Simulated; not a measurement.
Consider MoSSe/MoSSe/MoSSe (multilayer of trigonal-prismatic sheets).

The cell holds 9 atoms: 3 Mo, 3 S and 3 Se. Cell: a = 3.213 Å, b = 3.213 Å, c = 54.500 Å, α = 90.0°, β = 90.0°, γ = 120.0°. Regions: layer 1 (MoSSe), 3 atoms (1 Mo, 1 S and 1 Se); layer 2 (MoSSe), 3 atoms (1 Mo, 1 S and 1 Se); layer 3 (MoSSe), 3 atoms (1 Mo, 1 S and 1 Se). Vacuum lies along c.

```xyz
9
Lattice="3.2135 0.0000 0.0000 -1.6067 2.7830 0.0000 0.0000 0.0000 54.5000" Properties=species:S:1:pos:R:3
Mo    0.0000    1.8553   21.1292
S     1.6067    0.9277   22.6622
Se    1.6067    0.9277   19.4197
Mo    1.6067    0.9277   27.3442
S     0.0000    1.8553   28.8765
Se    0.0000    1.8553   25.6364
Mo    0.0000    1.8553   33.5460
S     1.6067    0.9277   35.0803
Se    1.6067    0.9277   31.8370
```

The structure was relaxed with PBE-D3(BJ). The runs that relaxed it are not among those shown.

Gaps computed with an electronic-structure code without a self-energy: PBE 0.23 eV and PBE+SOC 0.21 eV.

Question: Estimate the G0W0@PBE gap with 9×9×1 mesh, 648 empty bands, screening to 70 eV, PAW set soft_1 files.

About 0.74 eV: on its mesh the run moves the gap from 0.24 eV by +0.50 eV. A band edge moves to another state on the way. Bands and cutoff are finite, so the gap is not at the basis limit. The miss can reach some tenths of an eV and take either sign; the mesh is an error of its own. The mesh in the plane is coarse for a sheet; gap and any exciton binding can still move on denser ones. The many-body steps are scalar-relativistic: spin-orbit coupling is not in them.

What the underlying runs cost (MoSeS, 9 atoms, k-mesh 9×9×1, cutoff 420 eV), all on 1 × NVIDIA H100 80GB HBM3 (shared by up to 6 runs) with 2 threads of AMD EPYC 7R13 (Zen 3), shared host:

| run | level | empty bands | screening cutoff | frequencies | wall time |
| --- | --- | --- | --- | --- | --- |
| SCF and bands | PBE | – | – | – | 8.8 s |
| G0W0 | PBE | 648 | 70 eV | contour deformation | 4.9 min |
| SCF and bands | PBE, spin-orbit | – | – | – | 16 s |

[Paths, hosts, dates, memory and timing lines, banners, echoed tables and standing remarks are left out of the program output.]

[Logs are printed without paths, hosts, clocks, repeated set-up lines and the standing remarks that a program may print on its own settings, such as how far it seeks lower states.]

[Runs of the session that timed out or met a known fault of the program may be left out.]

[Cells called generated may have been cut or substituted from an entry of the Crystallography Open Database or the Materials Project.]

[Hosts, paths, dates, database ids (printed as entryN), source tags and the programs' standing remarks are cut or masked in the printed files.]
